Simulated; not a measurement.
# From PBE to G0W0: SnS (puckered layers in the stacking of the orthorhombic crystal), part 2 of 3

Wanted: the gap of SnS (puckered layers in the stacking of the orthorhombic crystal) with a many-body correction, and the time that it takes.

PBE, then G0W0 on it, plane waves, PAW. Known limits of the many-body steps: finite bands, screening cutoff and k mesh; no spin-orbit coupling in G0W0.

So far. Step 2 (The PBE band structure): Over mesh and path the gap is 0.918 eV, from k = (0.450, 0.000, 0.000) to k = (0.000, 0.333, 0.000). The least direct gap found is 1.187 eV, at k = (0.000, 0.333, 0.000). On the 4×6×1 mesh alone the same run gives 0.969 eV, so that mesh misses an edge of PBE: 0.969 − 0.918 = +0.051 eV. The program's warnings for this run: xc potential rough in thin density.

**3. G0W0 on the 6×6×1 mesh**

G0W0 replaces the xc potential by a self-energy built once from the orbitals of the start. Levels are corrected in the window of bands that the input names, at points of the mesh.

This step: G0W0 on PBE, plane waves, PAW.

input.yaml

```yaml
crystal:
  lattice:
    - [4.2639620041, 0.0, 0.0]
    - [0.0, 4.0191213987, 0.0]
    - [0.0, 0.0, 51.3]
  atoms:
    - { symbol: Sn, position: [0.1039745906, 0.25, 0.3632162494] }
    - { symbol: Sn, position: [0.6094063758, 0.75, 0.4199363656] }
    - { symbol: S, position: [0.5243604677, 0.75, 0.3693505101] }
    - { symbol: S, position: [0.0250223334, 0.25, 0.4136603584] }
    - { symbol: Sn, position: [0.8941586969, 0.75, 0.5285210091] }
    - { symbol: Sn, position: [0.3941586969, 0.25, 0.4714789909] }
    - { symbol: S, position: [0.4830775357, 0.25, 0.5223380763] }
    - { symbol: S, position: [0.9830775357, 0.75, 0.4776619237] }
    - { symbol: Sn, position: [0.1094063758, 0.25, 0.5800636344] }
    - { symbol: Sn, position: [0.6039745906, 0.75, 0.6367837506] }
    - { symbol: S, position: [0.5250223334, 0.75, 0.5863396416] }
    - { symbol: S, position: [0.0243604677, 0.25, 0.6306494899] }
  periodic: [true, true, false]
kpoints:
  mp_grid: { grid: [6, 6, 1] }
hamiltonian:
  xc: pbe
scf:
  occupations: { method: fixed }
  convergence: { dr2_threshold: 1.0e-10 }
gw:
  n_empty_bands: 1704
  ecut_chi: 90.0
  qp_bands: [v4, c4]
  qp_kpoints: band_edges
  screening: { model: contour_deformation }
```

Run with:

```console
dft run input.yaml --threads 3 --pin off --max-ram 92160MiB --backend cuda --events-out ev --progress --plain --runs-dir out --devices 1 --max-vram 13GiB  # rebuilt from the run's record
```

Numbers of over 12 decimals in the logs are rounded to 6 here.

The program printed:

```text
GPUs: using 1 of 1 available (devices: 1).
[...]
GPU FFT provider: cuFFT
GPU libraries: cuBLAS 13.8.2, cuFFT 12.4.0, cuSOLVER 12.3.4
Crystal: 12 atoms, lattice volume = 879.148 Å³
Basis set: ecut = 420 eV, 17165 PW (Γ)
Bands: 72, of which v1, the nominal top of the filled ones, is band 60 counted from 1 (59 counted from 0)
Symmetry: 4 space group operations
[...]
k-points: 16 of 36 (time reversal used)
[...]
GPU buffer pool allocated for 291600 grid points (all kernels)
[...]
SCF iter   1: F=—  HF=-41562.856027 eV  |F-HF|=—  |Δ(HF+E_count)|=         —  Δρ=9.83e-4  dr2=3.00e-2  ethr=1.77e-3  ⟨swp⟩=7.5  Hψ=5337  notcnv=0  defer=151
[...]
SCF iter  11: F=-41562.851666 eV  HF=-41562.851666 eV  |F-HF|=3.35e-10  |Δ(HF+E_count)|=   2.28e-9  Δρ=9.42e-8  dr2=8.49e-11  ethr=1.00e-12  ⟨swp⟩=19.2  Hψ=8320  notcnv=0
SCF 1 converged in 11 iterations: F = -41562.851666 eV  dr2 = 8.49e-11
[...]
NSCF: frozen V_eff on 16 k-points
the band table was solved once the SCF had ended and its energy, with any forces and stress, was formed, with the checks that follow a solve (5944 applications of the Hamiltonian). They found nothing against the state; the energy, forces and stress were not computed again (output.eigenvalues in the input reference)
WARN: Davidson subspace factor capped 4 → 1 for the GPU's memory: at factor 4, with no wavefunction block in host memory, the run is sure to hold 13.07 GiB on a GPU, at whatever concurrent solve slot count, and, with a margin of one panel a slot, 14.89 GiB, which is more than the 13.00 GiB that it may hold on any of its GPUs (the usable memory of the largest, or a typed --max-vram where that is less), so that it would at best start without that margin; at factor 1, at a slot count that it can fall to, it is reckoned to need 11.22 GiB there, which leaves a margin of the GPU budget of 13.00 GiB. [rest of the remark cut]
[...]
G₀W₀ screening: q 1/16
[... further progress lines ...]
SCF converged after 11 iterations
Free energy (F): -41562.851666 eV
[...]
Internal energy: -41562.851666 eV  (E = F + TS)
E sigma→0 (E₀):  -41562.851666 eV
Fermi energy:    -4.375786 eV
[...]
--- Band table (eV; the first three rows and the last of 16) ---
  k-point 0: bands = [... 56 lower, -6.1374, -5.0453, -4.8523, -4.8460, -3.2778, -2.3495, -1.4393 (-1.4393°), -1.4336 (-1.4336°), ... 8 higher]
  k-point 1: bands = [... 56 lower, -5.5593, -5.0215, -4.9608, -4.8480, -3.0460, -2.1762, -2.1142, -1.6390 (-1.6390°), ... 8 higher]
  k-point 2: bands = [... 56 lower, -5.2223, -5.1885, -4.8570, -4.5946, -3.4074, -2.9983, -2.4707, -2.4213, ... 8 higher]
  k-point 15: bands = [... 56 lower, -6.0771, -6.0771, -5.8558, -5.8558, -1.5900, -1.5900, -1.3868, -1.3868, ... 8 higher]
  ° read free of the cell's end (the report's vacuum.weakly_bound_levels)
--- G₀W₀: contour deformation, 7 samples at zero and on the imaginary axis and 1 off it, 36 q-points, 1704 empty bands' worth ---
  eigenvalues of the whole cell's RPA ε∞ on this k-mesh (on a slab, of 1 + 4πα/V) = 1.3024, 5.2776, 6.0320; static W/v taken at q = 0 is 0.320389
  gw.qp_kpoints: band_edges: 12 of 16 stored k-points solved, in 1 pass; an edge of the gap read off the rows below is read off those points alone
    valence top: of the k-points left out ik 13 came nearest to being solved in a further pass, in band 60 (counted from 1, as in the quasiparticle table): it holds the edge there only if its correction is more favourable than any solved in that band by at least 0.745 eV; those differ by 0.176 eV
    conduction bottom: of the k-points left out ik 13 came nearest to being solved in a further pass, in band 61 (counted from 1, as in the quasiparticle table): it holds the edge there only if its correction is more favourable than any solved in that band by at least 0.710 eV; those differ by 0.099 eV
    ik  band        ε_KS         Σx   Σc(E_QP)       V_xc       Z   E_QP_lin       E_QP  E_QP is
     0    57     -6.1374   -15.9516     1.7821   -13.7482  0.7091    -6.5659    -6.5587  root
     0    58     -5.0453   -16.8671     1.5788   -14.9267  0.7241    -5.4107    -5.4069  root
     0    59     -4.8523   -16.9508     1.4868   -15.0876  0.7207    -5.2331    -5.2287  root
     0    60     -4.8460   -16.9558     1.4904   -15.0890  0.7198    -5.2267    -5.2223  root
     0    61     -3.2778    -7.4019    -3.1913   -10.6952  0.7641    -3.1755    -3.1758  root
     0    62     -2.3495    -6.8330    -3.2772   -10.2724  0.7557    -2.1867    -2.1873  root
     0    63     -1.4393    -7.0199    -3.9761   -11.1522  0.7511    -1.2824    -1.2830  root
     0    64     -1.4336    -6.9766    -3.9305   -11.0515  0.7542    -1.2888    -1.2892  root
     1    57     -5.5593   -15.9796     1.2934   -14.2883  0.7223    -5.9628    -5.9573  root
     1    58     -5.0215   -16.8461     1.5015   -14.9813  0.7243    -5.3887    -5.3848  root
     1    59     -4.9608   -16.5949     1.3762   -14.8300  0.7234    -5.3542    -5.3495  root
     1    60     -4.8480   -16.6429     1.2614   -15.0223  0.7247    -5.2110    -5.2073  root
     1    61     -3.0460    -7.3869    -3.2946   -10.8032  0.7623    -2.9238    -2.9242  root
     1    62     -2.1762    -7.3167    -3.3834   -10.8799  0.7512    -1.9957    -1.9964  root
     1    63     -2.1142    -8.3910    -3.5405   -12.1139  0.7487    -1.9308    -1.9318  root
     1    64     -1.6390    -8.6126    -3.7834   -12.6138  0.7392    -1.4195    -1.4211  root
     2    57     -5.2223   -15.8593     1.2699   -14.1607  0.7240    -5.6570    -5.6509  root
     2    58     -5.1885   -15.8981     1.2236   -14.2394  0.7236    -5.6298    -5.6235  root
     2    59     -4.8570   -16.1170     0.9649   -14.7714  0.7344    -5.2416    -5.2376  root
     2    60     -4.5946   -15.7768     0.6679   -14.7663  0.7417    -4.9401    -4.9372  root
     2    61     -3.4074    -8.9922    -3.1505   -12.2708  0.7594    -3.2789    -3.2793  root
     2    62     -2.9983    -8.6258    -3.2775   -12.0621  0.7550    -2.8389    -2.8395  root
     2    63     -2.4707    -8.3659    -3.5238   -12.0970  0.7514    -2.2622    -2.2634  root
     2    64     -2.4213    -7.7007    -3.5542   -11.4392  0.7547    -2.2360    -2.2370  root
     3    57     -5.2731   -15.4850     1.0055   -14.0764  0.7349    -5.6810    -5.6762  root
     3    58     -5.2731   -15.4850     1.0055   -14.0764  0.7349    -5.6810    -5.6762  root
     3    59     -5.0330   -15.6553     1.0099   -14.2086  0.7303    -5.4756    -5.4698  root
     3    60     -5.0330   -15.6553     1.0099   -14.2086  0.7303    -5.4756    -5.4698  root
     3    61     -2.9908    -8.3110    -3.3054   -11.7752  0.7555    -2.8315    -2.8321  root
     3    62     -2.9908    -8.3110    -3.3054   -11.7752  0.7555    -2.8315    -2.8321  root
     3    63     -2.7300    -9.1538    -3.2970   -12.6410  0.7508    -2.5390    -2.5399  root
     3    64     -2.7300    -9.1538    -3.2970   -12.6410  0.7508    -2.5390    -2.5399  root
     4    57     -5.4555   -16.1964     1.3578   -14.4597  0.7214    -5.8396    -5.8343  root
     4    58     -5.2677   -16.5852     1.6064   -14.5736  0.7219    -5.6784    -5.6728  root
     4    59     -4.9839   -16.6426     1.4117   -14.8490  0.7220    -5.3704    -5.3658  root
     4    60     -4.9182   -16.7150     1.4009   -14.9518  0.7233    -5.2843    -5.2804  root
     4    61     -3.0941    -7.6062    -3.2893   -11.0302  0.7616    -2.9591    -2.9595  root
     4    62     -2.2670    -7.8498    -3.4187   -11.4688  0.7503    -2.0658    -2.0667  root
     4    63     -1.9157    -7.8706    -3.5782   -11.6350  0.7479    -1.7284    -1.7295  root
     4    64     -1.6587    -8.0965    -3.6963   -12.0202  0.7423    -1.4297    -1.4314  root
[...]
10    61     -2.9033    -8.5347    -3.2976   -11.9915  0.7576    -2.7435    -2.7441  root
    10    62     -2.1148    -8.3187    -3.4967   -12.0423  0.7444    -1.8865    -1.8879  root
    10    63     -1.5212    -9.0580    -3.7803   -13.1085  0.7353    -1.2484    -1.2509  root
    10    64     -1.2993    -8.5984    -3.9129   -12.7428  0.7372    -1.0664    -1.0678  root
    12    57     -4.8630   -15.2490     0.8137   -14.0486  0.7312    -5.2541    -5.2497  root
    12    58     -4.8630   -15.2490     0.8137   -14.0486  0.7312    -5.2541    -5.2497  root
    12    59     -4.3758   -15.6254     0.1683   -15.1960  0.7464    -4.6384    -4.6369  root
    12    60     -4.3758   -15.6254     0.1683   -15.1960  0.7464    -4.6384    -4.6369  root
    12    61     -2.9118    -9.0397    -3.1953   -12.3799  0.7583    -2.7665    -2.7670  root
    12    62     -2.9118    -9.0397    -3.1953   -12.3799  0.7583    -2.7665    -2.7670  root
    12    63     -2.6382    -8.9432    -3.2472   -12.3985  0.7490    -2.4290    -2.4301  root
    12    64     -2.6382    -8.9432    -3.2472   -12.3985  0.7490    -2.4290    -2.4301  root
```

It took 13 min on 1 × NVIDIA H100 80GB HBM3 (shared by 6 runs) with 3 threads of AMD EPYC 7R13 (Zen 3), shared host; peak memory 16 GiB; 20 min of CPU time.

This step gave:

| Item | Value |
| --- | --- |
| bands summed | 1764 |
| plane waves in the screening matrix | 1699 |
| q-points in the mesh | 36 |
| G0W0 gap over the corrected points | 1.358 eV |
| k of the valence top | -0.5, 0, 0 |
| k of the conduction bottom | 0, 0.3333, 0 |
| starting gap on the mesh | 0.9684 eV |
| Z at the valence top | 0.7464 |
| Z at the conduction bottom | 0.7594 |
| least direct G0W0 gap over the corrected points | 1.658 eV |

Over 12 of 16 irreducible mesh points the G0W0 gap is 1.358 eV, from k = (-0.500, 0.000, 0.000) to k = (0.000, 0.333, 0.000). The PBE gap of this run on the mesh is 0.968 eV. The two states that bound the G0W0 gap lie that far apart at the start, so the correction of the gap is 1.358 − 0.968 = +0.390 eV. The start of this run differs from the step before in mesh (4×6×1 and 6×6×1). The program's warnings for this run: subspace factor gpu capped.

Labels follow the order of the start: v1 is the top filled band, c1 the lowest empty one; levels that stay degenerate share a row, the window can cut a multiplet, doubted levels are not marked in this list, bands outside the window were not corrected, and the list may be a part of the corrected levels. The levels before and after the correction (eV, zero at the valence-band top of each column):

```csv
,conduction bottom,valence top
Kohn-Sham,0.97,0.00
G0W0,1.36,0.00
```

```csv
,level,occupation,energy (eV)
Kohn-Sham,(0 0.333 0) v3,2,-0.813
Kohn-Sham,(0 0.333 0) v2,2,-0.481
Kohn-Sham,(0 0.333 0) v1,2,-0.219
Kohn-Sham,(0 0.333 0) c1,0,0.968
Kohn-Sham,(0 0.333 0) c2,0,1.378
Kohn-Sham,(0 0.333 0) c3,0,1.905
Kohn-Sham,(-0.5 0 0) v3,2,-0.487
Kohn-Sham,(-0.5 0 0) v2-v1,2,0.000
Kohn-Sham,(-0.5 0 0) c1-c2,0,1.464
Kohn-Sham,(-0.5 0 0) c3,0,1.738
G0W0,(0 0.333 0) v3,2,-0.987
G0W0,(0 0.333 0) v2,2,-0.601
G0W0,(0 0.333 0) v1,2,-0.300
G0W0,(0 0.333 0) c1,0,1.358
G0W0,(0 0.333 0) c2,0,1.797
G0W0,(0 0.333 0) c3,0,2.374
G0W0,(-0.5 0 0) v3,2,-0.613
G0W0,(-0.5 0 0) v2-v1,2,0.000
G0W0,(-0.5 0 0) c1-c2,0,1.870
G0W0,(-0.5 0 0) c3,0,2.207
```

The parts of the quasiparticle energy for the two states that bound the G0W0 gap, in eV on the run's own scale (QP = start + Σx + Σc − Vxc, with Σc at the quasiparticle energy):

```csv
edge,k,band,start,Σx,Σc,Vxc,Z,QP
valence top,"(-0.500, 0.000, 0.000)",59,−4.376,−15.625,0.168,−15.196,0.746,−4.637
conduction bottom,"(0.000, 0.333, 0.000)",61,−3.407,−8.992,−3.151,−12.271,0.759,−3.279
```

(Continued in part 3 of 3.)

[Paths, hosts, dates, memory and timing lines, banners, echoed tables and standing remarks are left out of the program output.]

[Logs are printed without paths, hosts, clocks, repeated set-up lines and the standing remarks that a program may print on its own settings, such as how far it seeks lower states.]

[Runs of the session that timed out or met a known fault of the program may be left out.]

[Cells called generated may have been cut or substituted from an entry of the Crystallography Open Database or the Materials Project.]

[Hosts, paths, dates, database ids (printed as entryN), source tags and the programs' standing remarks are cut or masked in the printed files.]
